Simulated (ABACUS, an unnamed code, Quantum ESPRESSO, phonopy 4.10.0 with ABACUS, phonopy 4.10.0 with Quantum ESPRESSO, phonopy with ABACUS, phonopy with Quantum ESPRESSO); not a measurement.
**BaTa (Pm-3m): zone-centre modes from displaced atoms**

Wanted: relaxed cell and Γ modes of BaTa (Pm-3m), from more than one program.

Program: Quantum ESPRESSO 7.5. Level of theory: DFT PBEsol, scalar-relativistic, plane waves, PseudoDojo norm-conserving pseudopotentials (first level). Results are calculated unless marked as measured.

This is a report of a sequence of runs, with most program output left out.

The structure was built from a prototype and need not be the compound's stable phase.

## (1) The starting structure

Symmetry: Pm-3m, No. 221, cubic system. The conventional cell has a = 4.253 Å, b = 4.253 Å, c = 4.253 Å, α = 90.00°, β = 90.00°, γ = 90.00°. Nearest to Ba lie 8 Ta at 3.68 Å. Nearest to Ta lie 8 Ba at 3.68 Å. Farther neighbours are not listed.

## (2) A probe with smearing

A cheap run with smearing and empty bands tells whether the crystal has a gap, which sets the smearing width and the k meshes later on.

This step: DFT PBEsol, scalar-relativistic, plane waves, PAW; PAW set soft_1 (unnamed code).

Input file input.yaml:

```yaml
crystal:
  lattice:
    - [4.25339982, 0.0, 0.0]
    - [0.0, 4.25339982, 0.0]
    - [0.0, 0.0, 4.25339982]
  atoms:
    - { symbol: Ba, position: [0.0, 0.0, 0.0] }
    - { symbol: Ta, position: [0.5, 0.5, 0.5] }
kpoints:
  mp_grid: { grid: [4, 4, 4] }
hamiltonian:
  xc: pbesol
  pseudopotentials: { kind: paw, paw: { folder: soft_1 }, xc_functional: pbe }
scf:
  occupations: { method: gaussian, width: 0.1 }
output:
  forces: true
  stress: true
  eigenvalues: true
```

On the command line:

```sh
> dft run input.yaml --threads 2 --pin off --max-ram 5120MiB --backend cpu --events-out ev --progress --plain --runs-dir out
```

Wall time 0.69 s (2 threads of AMD EPYC 9R14 (Zen 4), shared host); peak memory 0.38 GiB; 1.1 s of CPU time.

Worked out from the results:

```
pressure          : -8.414 GPa
volume per atom   : 38.48 Å³
gap on the k-mesh : 0 eV
```

No gap opens on this mesh, so smearing is kept; the start stands at -8.4 GPa.

## (3) Relaxing the cell, Quantum ESPRESSO PBEsol

A level has its own equilibrium cell, which is sought here. Plane waves with PseudoDojo NC potentials: the basis doesn't move with the atoms and converges with the cutoff.

This step: DFT PBEsol, scalar-relativistic, plane waves, PseudoDojo norm-conserving pseudopotentials (Quantum ESPRESSO 7.5).

Input file relax.py:

```python
import os
import numpy as np
from ase.io import read, write
from ase.calculators.espresso import Espresso, EspressoProfile
from ase.constraints import FixSymmetry
from ase.optimize import BFGS
from ase.filters import FrechetCellFilter

def calculator(label):
    return Espresso(profile=EspressoProfile(command='mpirun -n 2 pw.x -nk 2', pseudo_dir=os.path.abspath('pseudo')), directory=label,
                    pseudopotentials={'Ba': 'Ba.upf', 'Ta': 'Ta.upf'}, kpts=(10, 10, 10),
                    input_data=dict(ecutwfc=60.0, ecutrho=240.0, occupations='smearing', smearing='fd', degauss=0.00735, conv_thr=1e-10,
                                    mixing_beta=0.7, electron_maxstep=200, tprnfor=True, tstress=True))

atoms = read('POSCAR')
atoms.set_constraint(FixSymmetry(atoms, symprec=1e-3))
atoms.calc = calculator('relax')
opt = BFGS(FrechetCellFilter(atoms), trajectory='relax.traj')
if not opt.run(fmax=0.002, steps=80):
    raise RuntimeError('relaxation not converged')
print('cell', atoms.cell.cellpar().round(4), 'volume per atom', round(atoms.get_volume() / len(atoms), 4))
```

Input file POSCAR:

```
Ba Ta
 1.0000000000000000
     4.2533998200000003    0.0000000000000000    0.0000000000000000
     0.0000000000000000    4.2533998200000003    0.0000000000000000
     0.0000000000000000    0.0000000000000000    4.2533998200000003
 Ba  Ta 
   1   1
Direct
  0.0000000000000000  0.0000000000000000  0.0000000000000000
  0.5000000000000000  0.5000000000000000  0.5000000000000000
```

On the command line:

```sh
> python relax.py
```

Relaxation path:

```csv
step,energy less that of the first step (eV),volume (Å³)
1,0.0000,76.95
2,-0.1548,73.83
3,-0.8462,54.69
4,-0.8560,51.36
5,-0.8595,52.51
6,-0.8595,52.45
```

```csv
"conventional cell, symmetrised",before,after,change
a (Å),4.253,3.743,-12.0 %
b (Å),4.253,3.743,-12.0 %
c (Å),4.253,3.743,-12.0 %
volume (Å³/atom),38.48,26.22,-31.8 %
```

Final coordinates:

```
Ba Ta
1.0
     3.74321    0.00000    0.00000
     0.00000    3.74321    0.00000
     0.00000    0.00000    3.74321
Ba Ta
1 1
Cartesian
  0.0000 0.0000 0.0000
  1.8716 1.8716 1.8716
```

Worked out from the results:

| Property | Result |
| --- | --- |
| volume per atom | 26.22 Å³ |

The cutoff is raised for this step, since the stress converges more slowly than the forces and a low one would shrink the cell.

## (4) Forces on displaced atoms, Quantum ESPRESSO PBEsol (own cell)

At the zone centre all cells move alike, so single atoms of the unit cell are moved, by 0.02 Å along the few directions that symmetry leaves unlike.

Input file forces.py:

```python
import os
import numpy as np
from ase.io import read, write
from ase.calculators.espresso import Espresso, EspressoProfile
from glob import glob

def calculator(label):
    return Espresso(profile=EspressoProfile(command='mpirun -n 2 pw.x -nk 2', pseudo_dir=os.path.abspath('pseudo')), directory=label,
                    pseudopotentials={'Ba': 'Ba.upf', 'Ta': 'Ta.upf'}, kpts=(10, 10, 10),
                    input_data=dict(ecutwfc=50.0, ecutrho=200.0, occupations='smearing', smearing='fd', degauss=0.00735, conv_thr=1e-10,
                                    mixing_beta=0.7, electron_maxstep=200, tprnfor=True, tstress=False))

forces = []
for name in sorted(glob('POSCAR-*')):
    atoms = read(name, format='vasp')
    atoms.calc = calculator(name.replace('POSCAR', 'disp'))
    forces.append(atoms.get_forces())
    print(name, 'energy', round(atoms.get_potential_energy(), 6), 'eV  largest force', round(float(abs(forces[-1]).max()), 5), 'eV/A', flush=True)
np.save('forces.npy', np.array(forces))
```

Input file POSCAR:

```
Ba Ta
 1.0000000000000000
     3.7432135000000009    0.0000000000000000    0.0000000000000000
     0.0000000000000000    3.7432135000000009    0.0000000000000000
     0.0000000000000000    0.0000000000000000    3.7432135000000009
 Ba  Ta 
   1   1
Direct
  0.0000000000000000  0.0000000000000000  0.0000000000000000
  0.5000000000000000  0.5000000000000000  0.5000000000000000
```

Input file displace.py:

```python
import phonopy
from phonopy.interface.calculator import read_crystal_structure, write_supercells_with_displacements

cell, info = read_crystal_structure('POSCAR', interface_mode='vasp')
ph = phonopy.Phonopy(cell, supercell_matrix=[1, 1, 1], primitive_matrix='P')
ph.generate_displacements(distance=0.02)
write_supercells_with_displacements('vasp', ph.supercell, ph.supercells_with_displacements)
ph.save('phonopy_disp.yaml')
print(len(ph.supercells_with_displacements), 'displaced supercells of', len(ph.supercell), 'atoms')
```

On the command line:

```sh
> python displace.py
> python forces.py
```

The largest force component is 0.098 eV/Å.

## (5) Force constants by phonopy, Quantum ESPRESSO PBEsol (own cell)

Forces over shifts give the constants, symmetry fills in the rest, and the drift of the forces is removed so that the acoustic modes vanish at Γ.

Input file phonons.py:

```python
import numpy as np
import phonopy

ph = phonopy.load('phonopy_disp.yaml', produce_fc=False, is_nac=False)
f = np.load('forces.npy')
ph.forces = f - f.mean(axis=1, keepdims=True)
ph.produce_force_constants()
ph.symmetrize_force_constants()
ph.run_qpoints([[0, 0, 0]])
print('THz', np.round(ph.qpoints.frequencies[0], 3))
ph.set_irreps([0, 0, 0], degeneracy_tolerance=0.05)
ph.show_irreps()
```

On the command line:

```sh
> python phonons.py
```

Numbers from this step:

```yaml
highest_optical_zone_centre_mode_no_lo_to_term: 130.6 cm⁻¹
lowest_optical_zone_centre_mode: 130.6 cm⁻¹
```

No LO-TO term; unit eigenvectors of the mass-weighted matrix. Modes at Γ, with each element's share of the kinetic energy:

```csv
mode,frequency (cm⁻¹),symmetry,Ba %,Ta %
1,0.0,T1u,43,57
2,0.0,T1u,43,57
3,0.0,T1u,43,57
4,130.6,T1u,57,43
5,130.6,T1u,57,43
6,130.6,T1u,57,43
```

Displacements in mode 5 (130.6 cm⁻¹), the largest set to 1:
```
Ba1  0.00  0.00  1.00
Ta2  0.00  0.00 -0.76
```

The lowest optical mode at Γ lies at 131 cm⁻¹.

## (6) Displaced cells, ABACUS PBEsol

Plane waves with PseudoDojo NC potentials: the basis doesn't move with the atoms and converges with the cutoff.

This step: DFT PBEsol, scalar-relativistic, plane waves, PseudoDojo norm-conserving pseudopotentials (ABACUS 3.10.1).

Input file forces.py:

```python
import os
import numpy as np
from ase.io import read, write
import re
import subprocess
from ase.calculators.calculator import Calculator, all_changes
from ase.data import atomic_masses, atomic_numbers
from ase.units import Bohr, GPa
from glob import glob

INPUT = """INPUT_PARAMETERS
calculation scf
basis_type pw
dft_functional pbesol
ecutwfc 50.0
pseudo_dir ../pseudo
smearing_method fd
smearing_sigma 0.00735
scf_thr 1e-10
scf_nmax 200
mixing_type broyden
mixing_beta 0.5
symmetry 1
cal_force 1
cal_stress 0
"""
KPT = "K_POINTS\n0\nGamma\n12 12 12 0 0 0\n"


class Abacus(Calculator):
    implemented_properties = ['energy', 'free_energy', 'forces', 'stress']

    def calculate(self, atoms=None, properties=None, system_changes=all_changes):
        super().calculate(atoms, properties, system_changes)
        a, d = self.atoms, self.directory
        elements = list(dict.fromkeys(a.symbols))
        stru = 'ATOMIC_SPECIES\n' + ''.join(f'{e} {atomic_masses[atomic_numbers[e]]:.4f} {e}.upf\n' for e in elements)
        stru += f'\nLATTICE_CONSTANT\n{1 / Bohr:.10f}\n\nLATTICE_VECTORS\n' + ''.join('%.10f %.10f %.10f\n' % tuple(v) for v in a.cell)
        stru += '\nATOMIC_POSITIONS\nDirect\n'
        for e in elements:
            x = a.get_scaled_positions(wrap=False)[a.symbols == e]
            stru += f'\n{e}\n0.0\n{len(x)}\n' + ''.join('%.10f %.10f %.10f 1 1 1\n' % tuple(v) for v in x)
        os.makedirs(d, exist_ok=True)
        for name, text in (('INPUT', INPUT), ('KPT', KPT), ('STRU', stru)):
            open(f'{d}/{name}', 'w').write(text)
        subprocess.run('abacus > abacus.out', shell=True, cwd=d, check=True)
        log = open(f'{d}/OUT.ABACUS/running_scf.log').read()
        if 'convergence has not been achieved' in log:
            raise RuntimeError('SCF not converged')
        rows = lambda head, n, k: np.array([l.split()[-3:] for l in log.split(head)[-1].split('\n') if len(l.split()) == k and re.search(r'\d\.\d', l)][:n], float)
        self.results['energy'] = self.results['free_energy'] = float(re.findall(r'!FINAL_ETOT_IS\s+(\S+)', log)[-1])
        self.results['forces'] = rows('TOTAL-FORCE (eV/Angstrom)', len(a), 4)
        if 'TOTAL-STRESS' in log:
            self.results['stress'] = -rows('TOTAL-STRESS (KBAR)', 3, 3).flat[[0, 4, 8, 5, 2, 1]] * 0.1 * GPa


def calculator(label):
    return Abacus(directory=label)

forces = []
for name in sorted(glob('POSCAR-*')):
    atoms = read(name, format='vasp')
    atoms.calc = calculator(name.replace('POSCAR', 'disp'))
    forces.append(atoms.get_forces())
    print(name, 'energy', round(atoms.get_potential_energy(), 6), 'eV  largest force', round(float(abs(forces[-1]).max()), 5), 'eV/A', flush=True)
np.save('forces.npy', np.array(forces))
```

POSCAR is that of step 4.

displace.py is that of step 4.

On the command line:

```sh
> python displace.py
> OMP_NUM_THREADS=2 python forces.py
```

Worked out from the results:

```
net force left over, by displaced cell : 0, 0 eV/Å
```

The largest force component is 0.098 eV/Å.

## (7) Force constants by phonopy, ABACUS PBEsol

phonons.py is that of step 5.

On the command line:

```sh
> python phonons.py
```

Numbers from this step:

```yaml
highest_optical_zone_centre_mode_no_lo_to_term: 130.5 cm⁻¹
lowest_optical_zone_centre_mode: 130.5 cm⁻¹
```

No LO-TO term; unit eigenvectors of the mass-weighted matrix. Modes at Γ, with each element's share of the kinetic energy:

```csv
mode,frequency (cm⁻¹),symmetry,Ba %,Ta %
1,0.0,T1u,43,57
2,0.0,T1u,43,57
3,0.0,T1u,43,57
4,130.5,T1u,57,43
5,130.5,T1u,57,43
6,130.5,T1u,57,43
```

The highest optical mode goes from 130.6 cm⁻¹ in the first level to 130.5 cm⁻¹ in the same cell.

## (8) Side by side: Quantum ESPRESSO PBEsol PseudoDojo 50 (own cell) and ABACUS PBEsol PseudoDojo 50

Modes are matched by rank at each shared wavevector, so modes of unlike symmetry can be paired where their order differs.

Worked out from the results:

```
root-mean-square difference : 0.1 cm⁻¹
largest difference          : 0.1 cm⁻¹
```

Mode numbers are those of the first run; the acoustic modes at Γ are left out. Frequencies side by side, by row:

```csv
q (reciprocal lattice),mode,Quantum ESPRESSO PBEsol PseudoDojo 50 (own cell) (cm⁻¹),ABACUS PBEsol PseudoDojo 50 (cm⁻¹)
0 0 0,4,130.6,130.5
0 0 0,5,130.6,130.5
0 0 0,6,130.6,130.5
```

The largest difference on the solved modes is 0.10 cm⁻¹, 0.077 % of the first level's highest frequency.

## (9) The ladder

Results are set side by side.

Optical modes at the zone centre, no LO-TO term. Levels:

```csv
level,volume (Å³/atom),highest (cm⁻¹),median (cm⁻¹),lowest optical (cm⁻¹),imaginary modes
Quantum ESPRESSO PBEsol PseudoDojo 50 (own cell),26.22,130.6,130.6,130.6,0
ABACUS PBEsol PseudoDojo 50,26.22,130.5,130.5,130.5,0
```

The highest mode spans 130.5 to 130.6 cm⁻¹ over the rows.

## (10) Results

| Property | Result |
| --- | --- |
| space group after relaxation | Pm-3m |
| highest and lowest optical mode, Quantum ESPRESSO PBEsol PseudoDojo 50 (own cell) | 131 and 131 cm⁻¹ |
| highest and lowest optical mode, ABACUS PBEsol PseudoDojo 50 | 130 and 130 cm⁻¹ |
| highest optical zone-centre mode (no LO-TO term) (first level) | 130.6 cm⁻¹ |

With Quantum ESPRESSO PBEsol the optical modes of BaTa at the zone centre lie at 131 cm⁻¹, so it is stable at Γ. In the first level's cell, ABACUS PBEsol PseudoDojo 50 misses Quantum ESPRESSO PBEsol PseudoDojo 50 by 0.077 % of its highest frequency (root mean square). The levels ran on unlike k meshes (10×10×10 and 12×12×12), which enters the differences in a metal. Where modes are paired by rank, a crossing of modes can hide larger changes than these shares show. No row of the table has an imaginary mode at the zone centre; other wavevectors were not solved. These are harmonic frequencies at zero temperature: anharmonic shifts and linewidths and thermal expansion are left out. Spin-orbit coupling is left out, which can matter for the heavy elements here. In a metal the frequencies hang on the k mesh and the smearing, most of all near Kohn anomalies. The runs are without spin polarisation, although the cell has an odd electron count or an open d or f shell, so a magnetic state was not tested. The unnamed code's run uses PAW files made for PBE under another functional. The structure is a hypothetical one, built on a prototype.

[Host names and launcher messages were left out of these logs when they were recorded.]

[Logs are printed without paths, hosts, clocks, repeated set-up lines and the standing remarks that a program may print on its own settings, such as how far it seeks lower states.]

[Hosts, paths, dates, database ids (printed as entryN), source tags and the programs' standing remarks are cut or masked in the printed files.]
